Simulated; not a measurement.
## Collinear magnetic orders of linear V chain, spacing 2.466 A

Aim: find out whether linear V chain, spacing 2.466 A carries moments, and which collinear order costs least.

Method: PBE; plane-wave spin-polarised DFT, collinear, default PAW files, self-consistent single point.

**1. The starting structure**

The cell holds 1 atom: 1 V. Cell: a = 12.000 Å, b = 12.000 Å, c = 2.466 Å, α = 90.0°, β = 90.0°, γ = 90.0°. model lattice. Vacuum lies along a and b. The structure's axis is c.

**2. Run 1 (ferro +)**

A self-consistent run from these starting moments shows which magnetic state they lead to.

All moments start parallel, the simplest order.

The input, input.yaml:

```yaml
crystal:
  lattice:
    - [12.0, 0.0, 0.0]
    - [0.0, 12.0, 0.0]
    - [0.0, 0.0, 2.466]
  atoms:
    - { symbol: V, position: [0.5, 0.5, 0.0], spin: 1.5 }
magnetization:
  spin_polarized: true
kpoints:
  mp_grid: { grid: [1, 1, 18] }
hamiltonian:
  xc: pbe
scf:
  occupations: { method: fermi_dirac, width: 0.1 }
  lower_state_search: "off"
checkpoint:
  write: ground.run
  compress: false
  write_wavefunctions: false
  write_every: 100000
output:
  write_density: true
  write_potential: true
  elf: true
  volumetric_format: npy
```

On the command line:

```sh
$ dft run input.yaml --threads 4 --pin off --max-ram 8192MiB --backend cpu --events-out ev --progress --plain --runs-dir out
```

Numbers of over 12 decimals in the logs are rounded to 6 here.

The program printed:

```text
Engine: dft, x86_64-unknown-linux-gnu
Pseudopotentials: kind: paw
Pseudopotential: V, paw, valence charge 13, recommended cutoff 420 eV (normal), V.paw
Functional definition: PBE
  parameter kappa = 0.804
  parameter beta = 0.066725
  exchange = pbe_x(kappa = kappa, mu = beta*pi^2/3)
  correlation = pbe_c(beta = beta)
Crystal: 1 atoms, lattice volume = 355.104 Å³
Basis set: ecut = 420 eV, 6937 PW (Γ)
Bands: 12, of which v1, the nominal top of the filled ones, is band 7 counted from 1 (6 counted from 0)
Symmetry: 16 space group operations
Space group: P4/mmm (ITA 123), of the structure as read, at distance tolerance 7.1e-5 Å
Magnetic group: BNS 123.339 (UNI 999), of the structure as read, at distance tolerance 7.1e-5 Å
k-points: 10 of 18
Non-local potential: V, projectors of the file, l = 0: 3, l = 1: 2, l = 2: 3, l = 3: 1
PAW form: soft (Blöchl's): semilocal exchange-correlation on the pseudo side does not see the compensation charge
PAW one-centre angular grid: V, 590 points (default); XC on 64 Gauss nodes
Initial density: superposition of atomic densities (neutral atoms: chi_scale 0, normalization atom)
Starting moments: Σ|m| = 1.5 μB on 1 of 1 site
Initial wavefunctions: pseudopotential atomic-orbital guess
Functional: x = pbe(κ = 0.804, μ = 0.219515), c = pbe(β = 0.066725)
SCF iter   1: F=—  HF=-2908.919499 eV  |F-HF|=—  |Δ(HF+E_count)|=         —  Δρ=1.64e-2 (↑1.64e-2 ↓1.32e-2)  dr2=4.39e0  dr2_m=1.32e-1  M=2.138 μB ∫|m|=2.138 μB  β_m=1.00  ethr=3.10e-3  ⟨swp⟩=6.7  Hψ=1640  notcnv=0
preconditioner: auto → LDOS  [metal: Δε(μ)=0.052 eV  Ē_g=3.619 eV  σ=0.100 eV  W_gap=0.13  n_scr=28 (ndim 8)  ℏωp=4.4 eV  f_vac=0.788  D(μ)=4.35/eV (n_scr^D=24)]
spin=Collinear: LDOS preconditioning applied to the charge; magnetization (m = ρ↑ − ρ↓) channel mixes plain (no charge-response kernel on spin).
SCF iter   2: F=—  HF=-2908.609715 eV  |F-HF|=—  |Δ(HF+E_count)|=   3.10e-1  Δρ=1.67e-2 (↑1.67e-2 ↓4.27e-3)  dr2=2.47e0  dr2_m=1.87e-1  M=2.694 μB ∫|m|=2.695 μB  β_m=1.00  ethr=3.10e-3  ⟨swp⟩=2.5  Hψ=560  notcnv=0
SCF iter   3: F=—  HF=-2908.194673 eV  |F-HF|=—  |Δ(HF+E_count)|=   4.15e-1  Δρ=8.32e-3 (↑8.32e-3 ↓3.18e-3)  dr2=5.51e-1  dr2_m=5.67e-2  M=3.048 μB ∫|m|=3.049 μB  β_m=1.00  ethr=3.10e-3  ⟨swp⟩=2.5  Hψ=422  notcnv=0
SCF iter   4: F=—  HF=-2908.152705 eV  |F-HF|=—  |Δ(HF+E_count)|=   4.20e-2  Δρ=2.72e-3 (↑2.72e-3 ↓2.18e-3)  dr2=5.63e-2  dr2_m=1.14e-2  M=3.214 μB ∫|m|=3.214 μB  β_m=1.00  ethr=3.10e-3  ⟨swp⟩=2.6  Hψ=418  notcnv=0
SCF iter   5: F=—  HF=-2908.239954 eV  |F-HF|=—  |Δ(HF+E_count)|=   8.72e-2  Δρ=2.01e-3 (↑2.01e-3 ↓1.64e-3)  dr2=8.37e-3  dr2_m=7.01e-3  M=3.368 μB ∫|m|=3.369 μB  β_m=1.00  ethr=4.33e-4  ⟨swp⟩=2.9  Hψ=448  notcnv=0
SCF iter   6: F=—  HF=-2908.277209 eV  |F-HF|=—  |Δ(HF+E_count)|=   3.73e-2  Δρ=3.47e-3 (↑3.47e-3 ↓2.66e-3)  dr2=5.61e-3  dr2_m=2.89e-2  M=3.601 μB ∫|m|=3.602 μB  β_m=1.00  ethr=6.44e-5  ⟨swp⟩=2.5  Hψ=431  notcnv=0
SCF iter   7: F=—  HF=-2908.298009 eV  |F-HF|=—  |Δ(HF+E_count)|=   2.08e-2  Δρ=3.75e-3 (↑3.75e-3 ↓2.39e-3)  dr2=2.15e-2  dr2_m=2.41e-2  M=3.812 μB ∫|m|=3.812 μB  β_m=1.00  ethr=4.32e-5  ⟨swp⟩=1.6  Hψ=277  notcnv=0
SCF iter   8: F=—  HF=-2908.327446 eV  |F-HF|=—  |Δ(HF+E_count)|=   2.94e-2  Δρ=4.48e-3 (↑4.48e-3 ↓2.26e-3)  dr2=6.02e-2  dr2_m=1.84e-2  M=3.973 μB ∫|m|=3.973 μB  β_m=1.00  ethr=4.32e-5  ⟨swp⟩=1.9  Hψ=296  notcnv=0
SCF iter   9: F=—  HF=-2908.350790 eV  |F-HF|=—  |Δ(HF+E_count)|=   2.33e-2  Δρ=4.50e-3 (↑4.50e-3 ↓2.29e-3)  dr2=9.47e-2  dr2_m=8.07e-3  M=4.051 μB ∫|m|=4.052 μB  β_m=1.00  ethr=4.32e-5  ⟨swp⟩=1.2  Hψ=304  notcnv=0
SCF iter  10: F=—  HF=-2908.364172 eV  |F-HF|=—  |Δ(HF+E_count)|=   1.34e-2  Δρ=4.20e-3 (↑4.20e-3 ↓2.33e-3)  dr2=1.11e-1  dr2_m=4.07e-3  M=4.083 μB ∫|m|=4.084 μB  β_m=1.00  ethr=4.32e-5  ⟨swp⟩=1.6  Hψ=278  notcnv=0
[...]
Mixer restart at iter 11: flushing history
spin-set hold released at iteration 11 (site moments contracting): the magnetisation degrees of freedom join the quasi-Newton model from the next iteration; the mixer history was flushed
SCF iter  12: F=—  HF=-2908.358970 eV  |F-HF|=—  |Δ(HF+E_count)|=   1.20e-2  Δρ=1.78e-3 (↑1.15e-3 ↓1.78e-3)  dr2=2.45e-2  dr2_m=7.65e-4  M=4.055 μB ∫|m|=4.056 μB  β_m=0.42  ethr=4.32e-5  ⟨swp⟩=2.0  Hψ=454  notcnv=0
SCF iter  13: F=—  HF=-2908.359642 eV  |F-HF|=—  |Δ(HF+E_count)|=   6.71e-4  Δρ=9.75e-4 (↑7.56e-4 ↓9.75e-4)  dr2=1.69e-3  dr2_m=2.22e-3  M=4.031 μB ∫|m|=4.031 μB  β_m=0.71  ethr=4.32e-5  ⟨swp⟩=3.0  Hψ=476  notcnv=0
SCF iter  14: F=—  HF=-2908.362240 eV  |F-HF|=—  |Δ(HF+E_count)|=   2.60e-3  Δρ=2.86e-4 (↑2.86e-4 ↓1.13e-4)  dr2=2.63e-4  dr2_m=7.78e-5  M=4.035 μB ∫|m|=4.036 μB  β_m=0.64  ethr=1.30e-5  ⟨swp⟩=2.1  Hψ=375  notcnv=0  defer=1
SCF iter  15: F=—  HF=-2908.362274 eV  |F-HF|=—  |Δ(HF+E_count)|=   3.33e-5  Δρ=8.68e-5 (↑8.68e-5 ↓2.95e-5)  dr2=1.56e-5  dr2_m=9.19e-6  M=4.037 μB ∫|m|=4.038 μB  β_m=0.82  ethr=2.02e-6  ⟨swp⟩=2.1  Hψ=301  notcnv=0  defer=1
SCF iter  16: F=—  HF=-2908.362354 eV  |F-HF|=—  |Δ(HF+E_count)|=   8.07e-5  Δρ=1.11e-5 (↑1.11e-5 ↓9.32e-6)  dr2=1.57e-7  dr2_m=2.85e-7  M=4.040 μB ∫|m|=4.041 μB  β_m=0.91  ethr=1.20e-7  ⟨swp⟩=2.8  Hψ=370  notcnv=0  defer=1
SCF iter  17: F=—  HF=-2908.362356 eV  |F-HF|=—  |Δ(HF+E_count)|=   2.03e-6  Δρ=8.95e-6 (↑8.95e-6 ↓4.07e-6)  dr2=2.00e-7  dr2_m=1.10e-7  M=4.041 μB ∫|m|=4.042 μB  β_m=0.95  ethr=7.69e-10  ⟨swp⟩=6.2  Hψ=1125  notcnv=0
iter 18 met the thresholds in force, and the SCF goes on: an eigenvalue changes by 1.52 meV, over its tolerance of 0.50 meV (output.eigenvalues, Limitations)
SCF iter  18: F=-2908.362357 eV  HF=-2908.362357 eV  |F-HF|=3.14e-8  |Δ(HF+E_count)|=   1.83e-7  Δρ=4.18e-6 (↑4.18e-6 ↓1.52e-6)  dr2=6.08e-8  dr2_m=1.60e-8  M=4.041 μB ∫|m|=4.042 μB  β_m=0.81  ethr=7.69e-10  ⟨swp⟩=1.4  Hψ=696  notcnv=0
SCF iter  19: F=-2908.362357 eV  HF=-2908.362357 eV  |F-HF|=5.88e-10  |Δ(HF+E_count)|=   2.04e-8  Δρ=5.25e-7 (↑5.25e-7 ↓2.92e-7)  dr2=7.04e-10  dr2_m=3.89e-10  M=4.041 μB ∫|m|=4.042 μB  ethr=4.68e-10  ⟨swp⟩=1.3  Hψ=701  notcnv=0
SCF 1 converged in 19 iterations: F = -2908.362357 eV  dr2 = 7.04e-10
  greatest PAW one-centre occupation: 0.999 electrons in one spin orbital (limit 2), on the V atom at site 0 (counted from 0), in its partial waves of l = 0
WARN: The output density's exchange-correlation potential varies sharply where the density is thin. Do not read a vacuum level from v_tot or v_xc, or from such a field of the output density. On a cell that repeats whose density bears no net charge and no dipole along the vacuum's axis use v_es (v_loc + v_h of the components); under efield.dipole_correction with no amplitude use v_es + v_field, which holds any externa [...]
SCF converged after 19 iterations
an eigenvalue changed by more than its tolerance at an iteration that met the thresholds in force, so the SCF went on 1 time: the last check found none over its tolerance
Magnetization: 4.0413 μB (8.5207 up, 4.4793 down)
Absolute magnetization: 4.0420 μB (∫|ρ↑−ρ↓|, with the PAW one-centre terms)
Spin contamination: 0.0009 ħ² per cell (⟨S²⟩ above its minimum at these occupations)
Per-site moments (μB) at R_I (Å): [(2.788629, 1.017225)]
Free energy (F): -2908.362357 eV
Harris-Foulkes:  -2908.362357 eV  (|F-HF|=5.88e-10)
Internal energy: -2908.269525 eV  (E = F + TS)
E sigma→0 (E₀):  -2908.315941 eV
Entropy (-TS):   -0.092832 eV (-92.832 meV/atom)
Fermi energy:    -2.782946 eV
--- Per-component energies (eV) ---
  E_band       = -393.167684
  E_kinetic    = 332.870032
  E_local      = -3904.883212  (includes V_loc(G=0)·N_el)
  E_nonlocal   = -35.786134
  E_hartree    = 1790.117920
  E_xc         = -125.994221
  E_vxc        = -159.344378  (∫ρ·V_xc dr)
  E_paw        = -1118.387607  (= ΣΔE_a)
  E_vpaw       = -206.258452  (= ΣTr[D̂ρ^β])
  E_aug_tail   = 0.000277  (compensation charges beyond the density's cutoff)
  E_ewald      = 153.793421
  E_smearing   = -0.092832  (= −TS)
  E_closure    = 0.000000  (closes the sum)
  Σ components = -2908.362357   (vs F -2908.362357, Δ=0.00e0)
--- Band table (eV; the first three rows and the last of 20) ---
  k-point 0 ↑: bands = [... 3 lower, -41.2780, -6.6202, -4.5393, -3.6327, -3.6327, -2.0678, -2.0678, -1.5976, ... 1 higher]
  k-point 1 ↑: bands = [... 3 lower, -41.3079, -6.4941, -4.4819, -3.6064, -3.6064, -2.3043, -2.3043, -1.3802, ... 1 higher]
  k-point 2 ↑: bands = [... 3 lower, -41.3936, -6.1231, -4.3123, -3.5304, -3.5304, -2.7174, -2.7174, -1.0003, ... 1 higher]
  k-point 9 ↓: bands = [... 3 lower, -38.4627, -2.4193, -2.4193, 0.2265, 0.2266, 0.2845, 1.4999, 5.4612, ... 1 higher]
```

Run time: 2.9 s. Hardware: 4 threads of AMD EPYC 7R13 (Zen 3), shared host; peak memory 0.61 GiB.

Reading the cycles: dr2 is the Hartree energy of the density residual (eV), the measure of convergence; HF is the Harris–Foulkes estimate of the energy, which meets the free energy F at convergence.

Site moment by atom:

```
atom  site moment (μB)
  V1              2.79
```

The run ends ferromagnetic, with moments up to 2.79 μB.

Spin density in the ca plane at fractional y = 0.500, with atoms of V within 0.2 Å of it.

Ten even steps from '_' (0.0 e/Å³) to '@' (3.1 e/Å³), each cell a mean:
```
__________________________
__________________________
__________________________
__________________________
__________________________
__________________________
__________________________
__________________________
__________________________
__________________________
::::..________________..::
@@%%==::____________::==%%
**++--..____________..--++
....____________________..
__________________________
__________________________
__________________________
__________________________
__________________________
__________________________
__________________________
__________________________
__________________________
__________________________
```
Columns run along c (2.5 Å), rows up along a (12.0 Å). Atoms in or near the plane, at fractional coordinates: V at (0.00, 0.50).

Valence density in the ca plane at fractional y = 0.500, with atoms of V within 0.2 Å of it. It is the smooth field of the valence electrons, not physical close to the nuclei.

Values in e/Å³, 24 rows by 13 columns, each cell a mean:
```
 0  0  0  0  0  0  0  0  0  0  0  0  0
 0  0  0  0  0  0  0  0  0  0  0  0  0
 0  0  0  0  0  0  0  0  0  0  0  0  0
 0  0  0  0  0  0  0  0  0  0  0  0  0
 0  0  0  0  0  0  0  0  0  0  0  0  0
 0  0  0  0  0  0  0  0  0  0  0  0  0
 0  0  0  0  0  0  0  0  0  0  0  0  0
 0  0  0  0  0  0  0  0  0  0  0  0  0
 0  0  0  0  0  0  0  0  0  0  0  0  0
 0  0  0  0  0  0  0  0  0  0  0  0  0
 4  3  2  1  0  0  0  0  0  0  1  2  3
14 12  8  4  1  1  0  0  1  1  4  8 12
10  9  5  2  1  0  0  0  0  1  2  5  9
 1  1  1  0  0  0  0  0  0  0  0  1  1
 0  0  0  0  0  0  0  0  0  0  0  0  0
 0  0  0  0  0  0  0  0  0  0  0  0  0
 0  0  0  0  0  0  0  0  0  0  0  0  0
 0  0  0  0  0  0  0  0  0  0  0  0  0
 0  0  0  0  0  0  0  0  0  0  0  0  0
 0  0  0  0  0  0  0  0  0  0  0  0  0
 0  0  0  0  0  0  0  0  0  0  0  0  0
 0  0  0  0  0  0  0  0  0  0  0  0  0
 0  0  0  0  0  0  0  0  0  0  0  0  0
 0  0  0  0  0  0  0  0  0  0  0  0  0
```
Columns run along c (2.5 Å), rows up along a (12.0 Å). Atoms in or near the plane, at fractional coordinates: V at (0.00, 0.50).

ELF in the ca plane at fractional y = 0.500, with atoms of V within 0.2 Å of it. It is the smooth field of the valence electrons, not physical close to the nuclei.

Ten even steps from '_' (0.00) to '@' (0.74), each cell a mean:
```
__________________________
__________________________
__________________________
__________________________
__________________________
__________________________
..........::::::::........
--------============------
------==++********++==----
::::::::--++****++--::::::
%%##**==::--====--::==**##
@@@@@@%%++--------++%%@@@@
@@@@@@##==--====--==##@@@@
++++==--::==++++==::--==++
::::::--==**####**==--::::
------==++++****++++==----
::::::::------------::::::
..........................
__________________________
__________________________
__________________________
__________________________
__________________________
__________________________
```
Columns run along c (2.5 Å), rows up along a (12.0 Å). Atoms in or near the plane, at fractional coordinates: V at (0.00, 0.50).

**3. Run 2 (antiferro q=(0,0,1/2) +−)**

Wavevectors q are in fractions of the reciprocal vectors of the first cell as typed.

Opposed moments come next; the k mesh has the same density, so that energies compare.

This order needs a doubled cell of 2 atoms.

input.yaml, the sections that differ from step 2:

```yaml
crystal:
  lattice:
    - [12.0, 0.0, 0.0]
    - [0.0, 12.0, 0.0]
    - [0.0, 0.0, 4.932]
  atoms:
    - { symbol: V, position: [0.5, 0.5, 0.0], spin: 1.5 }
    - { symbol: V, position: [0.5, 0.5, 0.5], spin: -1.5 }
kpoints:
  mp_grid: { grid: [1, 1, 9] }
# magnetization, hamiltonian, scf, checkpoint: as in step 2
# output: removed
```

The program printed:

```text
[...]
Crystal: 2 atoms, lattice volume = 710.208 Å³
Basis set: ecut = 420 eV, 13881 PW (Γ)
Bands: 19, of which v1, the nominal top of the filled ones, is band 13 counted from 1 (12 counted from 0)
[... 1 set-up line as in the run before ...]
[...]
k-points: 5 of 9
[...]
Starting moments: Σ|m| = 3 μB on 2 of 2 sites
Starting magnetic order: antiferromagnet; a translation exchanges its spin sublattices: spin-degenerate at every k-point
[...]
SCF iter   1: F=—  HF=-5818.152893 eV  |F-HF|=—  |Δ(HF+E_count)|=         —  Δρ=1.88e-2 (↑1.88e-2 ↓1.88e-2)  dr2=8.21e0  dr2_m=1.20e0  M=0.000 μB ∫|m|=4.962 μB  β_m=1.00  ethr=3.10e-3  ⟨swp⟩=6.0  Hψ=438  notcnv=0
[...]
SCF iter  20: F=-5816.830694 eV  HF=-5816.830694 eV  |F-HF|=3.65e-9  |Δ(HF+E_count)|=   3.64e-6  Δρ=1.15e-6 (↑1.15e-6 ↓1.15e-6)  dr2=6.66e-9  dr2_m=4.27e-9  M=0.000 μB ∫|m|=6.086 μB  ethr=3.85e-10  ⟨swp⟩=1.4  Hψ=277  notcnv=0
The SCF converged. Along the directions that its mixing steps explored, a Ritz value of the dielectric operator 1 − χ₀K read negative at each of the last 4 readings (its real part and the size of its imaginary part sum to between -0.65 and -0.43).
SCF 1 converged in 20 iterations: F = -5816.830694 eV  dr2 = 6.66e-9
[...]
No search for a lower state was made along the close's negative reading: the deck asks for none (scf.lower_state_search: off) (following: asked_to_warn; scf.lower_state_search in the input reference).
SCF converged after 20 iterations
Magnetization: 0.0000 μB (13.0000 up, 13.0000 down)
Absolute magnetization: 6.0856 μB (∫|ρ↑−ρ↓|, with the PAW one-centre terms)
[...]
Per-site moments (μB) at R_I (Å): [(2.367703, 1.017225), (-2.367703, 1.017225)]
Free energy (F): -5816.830694 eV
[...]
Internal energy: -5816.475737 eV  (E = F + TS)
E sigma→0 (E₀):  -5816.653215 eV
Entropy (-TS):   -0.354957 eV (-177.479 meV/atom)
Fermi energy:    -2.929059 eV
[...]
```

The job ended after 2.5 s (4 threads; peak memory 0.89 GiB; 8.8 s of CPU time).

Site moment by atom:

| atom | site moment (μB) |
| --- | --- |
| V1 | 2.37 |
| V2 | -2.37 |

The run ends antiferromagnetic, with moments up to 2.37 μB, 53.0 meV an atom below the first run in free energy.

**4. Ranking**

Lowest of the starts tried; no proof of the ground state. Ranking, by row:

| typed order | final state | order kept | energy over the lowest (meV an atom) | energy (meV a magnetic atom) | largest moment (μB) | net moment (μB a cell) | atoms |
| --- | --- | --- | --- | --- | --- | --- | --- |
| antiferro q=(0,0,1/2) +- | antiferromagnetic | yes | 0 | 0 | 2.368 | 0 | 2 |
| ferro + | ferromagnetic | yes | 52.99 | 52.99 | 2.789 | 4.041 | 1 |

**5. Summary of results**

```
lowest state found                : antiferromagnetic (typed antiferro q=(0,0,1/2) +−)
largest site moment in that state : 2.37 μB
net moment a cell in that state   : 0 μB
next state                        : ferromagnetic, 53.0 meV a magnetic atom higher
```

What this shows: Of the runs that finished, the antiferromagnetic state from the start «antiferro q=(0,0,1/2) +−» lies lowest, with moments up to 2.37 μB, 53 meV a magnetic atom below the next, a ferromagnetic state. A coupling run on the lowest state with moments reads a negative rotation (-141 meV a cell at q = (0.00, 0.00, 0.36) of its cell, a point of a coarse mesh), so another order, collinear or not, may lie lower; for orders in the ranking the self-consistent energies outweigh this reading. These are free energies at a smearing of 0.1 eV; extrapolated to zero width the step to the next state is 10.7 meV a magnetic atom.

To bear in mind: Only free energies at a smearing of 0.1 eV are compared; with states at the Fermi level the differences shift at zero width. Only 2 distinct collinear end states were compared; further patterns, canted and longer-period orders are not in the ranking. The program's own search for lower states was off in the run that this rests on.

[Logs and program files are shortened in this print: banners, set-up blocks, solver, clock and traceback lines can be left out without a mark of their own.]

[Logs are printed without paths, hosts, clocks, repeated set-up lines and the standing remarks that a program may print on its own settings, such as how far it seeks lower states.]

[Hosts, paths, dates, database ids (printed as entryN), source tags and the programs' standing remarks are cut or masked in the printed files.]

[Where a cell is said to come from a database of computed structures, the database is the Materials Project.]
